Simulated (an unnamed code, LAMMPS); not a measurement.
# Ionic liquid MMIM+ methanesulfonate with water at 350 K (132 atoms): a short ab initio trajectory, part 2 of 2

How do the atoms of ionic liquid MMIM+ methanesulfonate with water at 350 K (132 atoms) move, and what local order do they keep?

unnamed code; Kohn-Sham DFT, revPBE+D4, PAW (set soft_2), plane waves.

The cell: 30 C, 10 N, 68 H, 5 S and 19 O. The network of contacts between molecules at the start is that of the classical potential that made the cell. The density was typed from a rule of thumb and may lie off the real one at this temperature. Sampling is at Γ alone, for a cell whose shortest periodic width is 11 Å.

So far. Step 3 (Single point at the start): Neighbours are counted within 1.34 Å (H-C), 1.21 Å (H-O), 1.77 Å (C-C), 1.79 Å (C-N), 2.21 Å (C-S), 1.88 Å (O-S).

## Step 4: Dynamics at 350 K

A Nosé–Hoover thermostat steers the temperature while disturbing the dynamics little. The time step is 0.5 fs, short enough for the stretching of bonds to hydrogen.

Input file input.yaml:

```yaml
crystal:
  lattice:
    - [11.11631, 0.0, 0.0]
    - [0.0, 11.11631, 0.0]
    - [0.0, 0.0, 11.11631]
  atoms:
    [... the 132 atom lines of step 3 ...]
kpoints:
  mp_grid: { grid: [1, 1, 1] }
hamiltonian:
  xc: revpbe
  dispersion: d4
scf:
  occupations: { method: gaussian, width: 0.05 }
output:
  forces: true
md:
  timestep: 0.5
  n_steps: 430
  ensemble: nvt_nose_hoover
  temperature: 350
  initial_velocities: maxwell_boltzmann
  seed: 3824
```

Started as:

```console
$ dft run input.yaml --threads 4 --pin off --max-ram 8192MiB --backend cpu --events-out ev --progress --plain --runs-dir out
```

Numbers of over 12 decimals in the logs are rounded to 6 here.

What it wrote:

```text
Warning: md: disabling space-group detection — thermal motion breaks the input geometry's symmetry, so no spatial operation reduces the k-mesh or symmetrises the density; time reversal is kept, so that k and −k are solved as one point where they differ and the mesh holds both, and exact exchange and, on two spinor components, a DFT+U term hold to it where the run has them: [...]
Engine: dft, aarch64-unknown-linux-gnu
Pseudopotentials: kind: paw
Pseudopotential: C, paw, valence charge 4, recommended cutoff 420 eV (normal), C.paw
Pseudopotential: N, paw, valence charge 5, recommended cutoff 420 eV (normal), N.paw
Pseudopotential: H, paw, valence charge 1, recommended cutoff 420 eV (normal), H.paw
Pseudopotential: S, paw, valence charge 6, recommended cutoff 420 eV (normal), S.paw
Pseudopotential: O, paw, valence charge 6, recommended cutoff 420 eV (normal), O.paw
[... 5 lines on functional and potentials left out ...]
Crystal: 132 atoms, lattice volume = 1373.669 Å³
Basis set: ecut = 420 eV, 26961 PW (Γ), exchange–correlation on 150×150×150 points (8 copies of the dense FFT grid, shifted against one another)
Bands: 323, of which v1, the nominal top of the filled ones, is band 191 counted from 1 (190 counted from 0)
Symmetry: 1 space group operations
k-points: 1
[... 15 lines on functional and potentials left out ...]
Initial density: superposition of atomic densities (neutral atoms: chi_scale 0, normalization atom), corrected by the library's trained network
Initial wavefunctions: pseudopotential atomic-orbital guess
Functional: x = revpbe(κ = 1.245, μ = 0.219515), c = pbe(β = 0.066725)
SCF iter   1: F=—  HF=-27836.428850 eV  |F-HF|=—  |Δ(HF+E_count)|=         —  Δρ=6.89e-3  dr2=8.25e-1  ethr=1.77e-3  ⟨swp⟩=5.0  Hψ=1396  notcnv=0  defer=111
preconditioner: auto → Resta (q_TF=auto, 2.204 Å⁻¹)  ε∞=2.5  [insulator: Δε(μ)=3.532 eV  Ē_g=15.728 eV  σ=0.050 eV  W_gap=1.00  n_scr=250 (ndim 8)  ℏωp=19.1 eV  f_vac=0.206  D(μ)=0.00/eV (n_scr^D=0)  ε∞_Penn≈2.5]
SCF iter   2: F=—  HF=-27836.256818 eV  |F-HF|=—  |Δ(HF+E_count)|=   1.72e-1  Δρ=3.23e-3  dr2=1.71e-1  ethr=2.16e-4  ⟨swp⟩=3.0  Hψ=548  notcnv=0  defer=127
SCF iter   3: F=—  HF=-27836.265431 eV  |F-HF|=—  |Δ(HF+E_count)|=   8.61e-3  Δρ=1.42e-3  dr2=4.14e-2  ethr=4.47e-5  ⟨swp⟩=2.0  Hψ=336  notcnv=0  defer=127
SCF iter   4: F=—  HF=-27836.262471 eV  |F-HF|=—  |Δ(HF+E_count)|=   2.96e-3  Δρ=5.22e-4  dr2=4.69e-3  ethr=1.08e-5  ⟨swp⟩=2.0  Hψ=385  notcnv=0  defer=127
SCF iter   5: F=—  HF=-27836.262564 eV  |F-HF|=—  |Δ(HF+E_count)|=   9.26e-5  Δρ=2.59e-4  dr2=9.28e-4  ethr=1.23e-6  ⟨swp⟩=2.0  Hψ=538  notcnv=0  defer=127
SCF iter   6: F=—  HF=-27836.262617 eV  |F-HF|=—  |Δ(HF+E_count)|=   5.28e-5  Δρ=1.25e-4  dr2=1.87e-4  ethr=2.43e-7  ⟨swp⟩=2.0  Hψ=380  notcnv=0  defer=127
[...]
md step    24: t =    12.00 fs  T =   395.7 K  F+E_penalty+E_count = -27837.05018495 eV  E_kin = 6.700284 eV  conserved = -27830.34193275 eV  (4 SCF iters, 3 dispersion substeps)
md step    29: t =    14.50 fs  T =   375.8 K  F+E_penalty+E_count = -27836.71278173 eV  E_kin = 6.364179 eV  conserved = -27830.33637133 eV  (5 SCF iters, 3 dispersion substeps)
md step    34: t =    17.00 fs  T =   370.6 K  F+E_penalty+E_count = -27836.62587530 eV  E_kin = 6.274859 eV  conserved = -27830.33413554 eV  (4 SCF iters, 3 dispersion substeps)
[...]
md step   379: t =   189.50 fs  T =   308.1 K  F+E_penalty+E_count = -27836.93303524 eV  E_kin = 5.216765 eV  conserved = -27830.33666086 eV  (4 SCF iters, 3 dispersion substeps)
md step   384: t =   192.00 fs  T =   335.8 K  F+E_penalty+E_count = -27837.42024275 eV  E_kin = 5.686032 eV  conserved = -27830.34630252 eV  (4 SCF iters, 3 dispersion substeps)
md step   389: t =   194.50 fs  T =   313.9 K  F+E_penalty+E_count = -27837.04792473 eV  E_kin = 5.315811 eV  conserved = -27830.33660840 eV  (4 SCF iters, 3 dispersion substeps)
md step   390: t =   195.00 fs  T =   315.4 K  F+E_penalty+E_count = -27837.07459153 eV  E_kin = 5.341529 eV  conserved = -27830.33620026 eV  (8 SCF iters, 3 dispersion substeps)
Step cancelled. What follows is not a result of the run: it is the report of the last solve that finished, which converged after 8 SCF iterations.
Free energy (F): -27837.074592 eV
Harris-Foulkes:  -27837.074592 eV  (|F-HF|=2.00e-8)
Internal energy: -27837.074592 eV  (E = F + TS)
E sigma→0 (E₀):  -27837.074592 eV
Fermi energy:    2.009689 eV
--- Per-component energies (eV) ---
  E_band       = -2908.860106
  E_kinetic    = 8928.227614
  E_local      = -27785.722884  (includes V_loc(G=0)·N_el)
  E_nonlocal   = 2402.711335
  E_hartree    = 10124.519605
  E_xc         = -4555.719079
  E_vxc        = -5563.996181  (∫ρ·V_xc dr)
  E_paw        = -10372.233445  (= ΣΔE_a)
  E_vpaw       = -1139.072573  (= ΣTr[D̂ρ^β])
  E_aug_tail   = -0.044932  (compensation charges beyond the density's cutoff)
  E_ewald      = -6560.585679
  E_disp       = -17.307031  (pairwise vdW)
  E_core_change = -0.920095  (= ΣΔE_core)
  E_smearing   = -0.000000  (= −TS)
  E_closure    = -0.000000  (closes the sum)
  Σ components = -27837.074592   (vs F -27837.074592, Δ=0.00e0)
--- Forces (eV/Å), atoms counted from 1 ---
  atom   1  C     -1.24556712     1.51744801    -1.07133666
  atom   2  N     -0.42473841    -0.93729048     0.54480710
  atom   3  C     -0.70253445     0.46104262    -1.58565943
  atom   4  C      0.68038911     0.71916954     2.44010887
  atom   5  N      0.83548914     0.04635737    -0.28197109
  atom   6  C     -1.42163861    -0.49132132    -1.52257940
  atom   7  C     -0.37347900     0.32234524     0.03710447
  atom   8  H      0.70080839    -0.66921667    -0.30638315
[...]
atom  13  H     -0.40988768     0.31348418     0.83330171
  atom  14  H      0.26368977     0.15797346     0.41329431
[...]
atom 131  H      0.67877543    -0.76565628    -0.24719319
  atom 132  H     -0.24629038     0.06980436     0.02179051
  max |Σ_I F_I| component: 1.86e-4 eV/Å
End of that report.
Error: SIGTERM received: cancelled by the caller after 390 completed MD steps
```

The job ended after 44 min (4 threads of Arm Neoverse V2, shared host; peak memory 1.7 GiB).

The walk was cut short by its limit. What follows describes the steps that were made.

The trajectory, sampled:

| time (fs) | T (K) | potential (meV/atom) | conserved (meV/atom) |
| --- | --- | --- | --- |
| 0.0 | 350 | 0.0 | 0.00 |
| 13.0 | 395 | -5.9 | -0.05 |
| 26.0 | 383 | -4.6 | -0.03 |
| 39.0 | 378 | -4.3 | 0.00 |
| 52.0 | 401 | -7.9 | -0.09 |
| 65.0 | 349 | -2.0 | 0.01 |
| 78.0 | 358 | -4.0 | -0.02 |
| 91.0 | 376 | -7.3 | -0.07 |
| 104.0 | 351 | -5.0 | 0.00 |
| 117.0 | 355 | -6.7 | -0.04 |
| 130.0 | 349 | -7.0 | -0.05 |
| 143.0 | 366 | -10.2 | -0.08 |
| 156.0 | 340 | -7.6 | -0.01 |
| 169.0 | 332 | -7.4 | -0.08 |
| 182.0 | 346 | -9.8 | -0.05 |
| 195.0 | 315 | -6.2 | -0.02 |

Mean square displacement from the first frame to the last: C 0.52 Å², N 0.50 Å², H 1.3 Å², S 0.19 Å², O 0.43 Å².

Table of mean square displacement by time lag:

| time lag (fs) | C (Å²) | H (Å²) | N (Å²) | O (Å²) | S (Å²) |
| --- | --- | --- | --- | --- | --- |
| 0.5 | 2.1e-5 | 2.1e-4 | 1.7e-5 | 1.6e-5 | 8.3e-6 |
| 8.5 | 0.00497 | 0.0343 | 0.00420 | 0.00429 | 0.00208 |
| 12.5 | 0.00947 | 0.0587 | 0.00775 | 0.00859 | 0.00399 |
| 20.5 | 0.0193 | 0.0992 | 0.0151 | 0.0191 | 0.00813 |
| 28.5 | 0.0305 | 0.148 | 0.0248 | 0.0309 | 0.0124 |
| 36.5 | 0.0440 | 0.207 | 0.0370 | 0.0444 | 0.0174 |
| 40.5 | 0.0515 | 0.234 | 0.0430 | 0.0516 | 0.0202 |
| 49.0 | 0.0687 | 0.297 | 0.0563 | 0.0674 | 0.0266 |
| 57.0 | 0.0864 | 0.357 | 0.0722 | 0.0826 | 0.0329 |
| 61.0 | 0.0959 | 0.388 | 0.0812 | 0.0907 | 0.0364 |
| 69.0 | 0.116 | 0.454 | 0.100 | 0.110 | 0.0445 |
| 77.0 | 0.138 | 0.528 | 0.121 | 0.132 | 0.0540 |
| 85.0 | 0.160 | 0.599 | 0.142 | 0.156 | 0.0644 |
| 89.0 | 0.170 | 0.632 | 0.152 | 0.168 | 0.0699 |
| 97.5 | 0.191 | 0.707 | 0.173 | 0.193 | 0.0822 |

The drift taken off is the plain mean over atoms, not the centre of mass, so with hydrogen in the cell the heavy atoms' values at short lags are too large.

Over the second half of 195 fs the temperature averages 353 K with swings of 18 K r.m.s. The conserved energy stays within 0.10 meV/atom. From first frame to last H has the largest mean square displacement, 1.3 Å² at the end; the farthest move is 2.94 Å. The run spans 0.20 ps, too short for its means to be equilibrium values.

## Step 5: Structure statistics late in the run

The g(r) is a mean over the second half; what follows it is taken at the last frame.

Bonds before and after, by the cutoffs listed below:

| pair | bonds before | bonds after | mean before (Å) | mean after (Å) | spread before (Å) | spread after (Å) |
| --- | --- | --- | --- | --- | --- | --- |
| H-C | 60 | 60 | 1.096 | 1.091 | 0.038 | 0.038 |
| H-O | 8 | 8 | 1.000 | 0.994 | 0.000 | 0.016 |
| C-C | 5 | 5 | 1.363 | 1.355 | 0.011 | 0.008 |
| C-N | 30 | 30 | 1.385 | 1.405 | 0.050 | 0.070 |
| C-S | 5 | 5 | 1.763 | 1.757 | 0.034 | 0.022 |
| O-S | 15 | 15 | 1.454 | 1.495 | 0.019 | 0.024 |

Density 1.25 g/cm³, 10.41 Å³ an atom.

Mean of 14 frames. Pair distribution functions g(r), in bins of 0.2 Å:

| r (Å) | total | H-H | H-C | H-O | H-N | H-S | C-C |
| --- | --- | --- | --- | --- | --- | --- | --- |
| 0.90 | 0.43 | 0.00 | 0.00 | 2.88 | 0.00 | 0.00 | 0.00 |
| 1.10 | 3.25 | 0.00 | 13.45 | 0.64 | 0.00 | 0.00 | 0.00 |
| 1.30 | 0.73 | 0.00 | 0.03 | 0.00 | 0.00 | 0.00 | 3.08 |
| 1.50 | 0.92 | 0.34 | 0.00 | 0.00 | 0.00 | 0.00 | 0.17 |
| 1.70 | 0.58 | 1.94 | 0.00 | 0.09 | 0.00 | 0.00 | 0.00 |
| 1.90 | 0.53 | 1.53 | 0.00 | 0.40 | 0.28 | 0.00 | 0.00 |
| 2.10 | 0.91 | 0.21 | 0.12 | 0.63 | 7.62 | 0.07 | 0.65 |
| 2.30 | 0.70 | 0.39 | 0.43 | 0.74 | 1.06 | 2.19 | 1.94 |
| 2.50 | 0.92 | 0.81 | 0.34 | 1.20 | 0.04 | 2.02 | 3.41 |
| 2.70 | 0.84 | 0.89 | 0.98 | 1.56 | 0.14 | 0.19 | 0.31 |
| 2.90 | 0.94 | 1.06 | 1.18 | 1.59 | 0.44 | 0.94 | 0.00 |
| 3.10 | 0.88 | 1.05 | 0.95 | 1.15 | 0.45 | 1.44 | 0.02 |
| 3.30 | 1.11 | 0.92 | 1.64 | 1.24 | 1.22 | 1.44 | 0.32 |
| 3.50 | 0.97 | 0.97 | 0.89 | 1.46 | 0.46 | 1.28 | 0.82 |
| 3.70 | 1.01 | 1.08 | 0.91 | 1.10 | 0.64 | 1.06 | 1.41 |
| 3.90 | 1.07 | 1.07 | 1.05 | 1.01 | 1.16 | 1.38 | 0.73 |
| 4.10 | 1.04 | 1.02 | 1.06 | 0.86 | 1.32 | 1.17 | 0.90 |
| 4.30 | 1.04 | 0.98 | 1.12 | 1.00 | 1.30 | 0.80 | 1.11 |
| 4.50 | 0.98 | 0.91 | 0.94 | 1.10 | 1.00 | 1.21 | 1.02 |
| 4.70 | 1.00 | 0.97 | 1.02 | 1.01 | 1.13 | 1.18 | 0.98 |
| 4.90 | 0.99 | 0.98 | 0.86 | 1.07 | 1.05 | 1.17 | 0.99 |
| 5.10 | 1.03 | 1.03 | 1.08 | 0.94 | 0.97 | 0.96 | 1.00 |
| 5.30 | 1.02 | 1.08 | 0.99 | 0.88 | 0.91 | 0.76 | 0.84 |
| 5.50 | 1.04 | 1.03 | 1.06 | 0.96 | 0.96 | 0.94 | 1.06 |

Bonds by pair of elements; cutoffs follow the first minimum of g(r), held within bounds set by covalent radii, and pairs that aren't listed don't count as bonded:

| pair A-B | cutoff (Å) | bonds | mean length (Å) | spread (Å) | shortest (Å) | B about A | A about B |
| --- | --- | --- | --- | --- | --- | --- | --- |
| H-C | 1.34 | 60 | 1.09 | 0.038 | 1.02 | 0.882 | 2 |
| H-O | 1.21 | 8 | 0.994 | 0.016 | 0.967 | 0.118 | 0.421 |
| C-C | 1.77 | 5 | 1.35 | 0.008 | 1.34 | 0.333 | 0.333 |
| C-N | 1.79 | 30 | 1.41 | 0.07 | 1.31 | 1 | 3 |
| C-S | 2.21 | 5 | 1.76 | 0.022 | 1.72 | 0.167 | 1 |
| O-S | 1.98 | 15 | 1.50 | 0.024 | 1.46 | 0.789 | 3 |

How many atoms have how many bonded neighbours:

| element | mean | 1 | 2 | 3 | 4 |
| --- | --- | --- | --- | --- | --- |
| C | 3.5 | 0 | 0 | 15 | 15 |
| H | 1 | 68 | 0 | 0 | 0 |
| N | 3 | 0 | 0 | 10 | 0 |
| O | 1.21 | 15 | 4 | 0 | 0 |
| S | 4 | 0 | 0 | 0 | 5 |

Bond angles (no mean is given where the spread exceeds 20°):

| angle | count | mean (°) | spread (°) |
| --- | --- | --- | --- |
| H-C-N | 50 | 114 | 8.7 |
| H-C-H | 45 | 110 | 4.9 |
| C-N-C | 30 | 120 | 8.9 |
| C-S-O | 15 | 104 | 3 |
| O-S-O | 15 | 114 | 3.8 |

Bond length by coordination (bonds to H left out):

| element | coordination | atoms | mean bond length (Å) |
| --- | --- | --- | --- |
| C | 3 | 15 | 1.36 |
| C | 4 | 15 | 1.58 |
| O | 1 | 15 | 1.50 |

Rings of the network by King's shortest-path rule, up to 12 atoms, one path for each pair of neighbours; H, halogens, alkali and alkaline-earth atoms are left out, and the last column divides by all other atoms, bonded or not:

| ring size (atoms) | rings | per network atom |
| --- | --- | --- |
| 5 | 5 | 0.078 |

With the cutoffs above, 50 % of C atoms have 3 and as many 4, all H atoms have 1, all N atoms have 3 and 79 % of O atoms have 1 bonded neighbour. The H-C-N angle averages 114° with a spread of 9°. All rings counted have 5 atoms.

## Step 6: Outcome

* mean temperature, second half: 353.2 K
* temperature swing, second half: 18.05 K
* slope of the conserved energy against time, by least squares: -0.1542 meV/atom/ps
* wall time of the 2 DFT runs: 44 min

What this shows: Over the second half of 195 fs the temperature averages 353 K with swings of 18 K r.m.s. The conserved energy stays within 0.10 meV/atom. The run spans 0.20 ps, too short for its means to be equilibrium values. With the cutoffs above, 50 % of C atoms have 3 and as many 4, all H atoms have 1, all N atoms have 3 and 79 % of O atoms have 1 bonded neighbour.

**Limits.** The force components of 1.0 eV/Å r.m.s. come partly from thermal motion and partly from the difference between the classical potential and DFT, above all in bond lengths inside molecules. The network of contacts between molecules at the start is that of the classical potential that made the cell; DFT moved the atoms only locally, and no bond changed.

[Logs are printed without paths, hosts, clocks, repeated set-up lines and the standing remarks that a program may print on its own settings, such as how far it seeks lower states.]

[Hosts, paths, dates, database ids (printed as entryN), source tags and the programs' standing remarks are cut or masked in the printed files.]
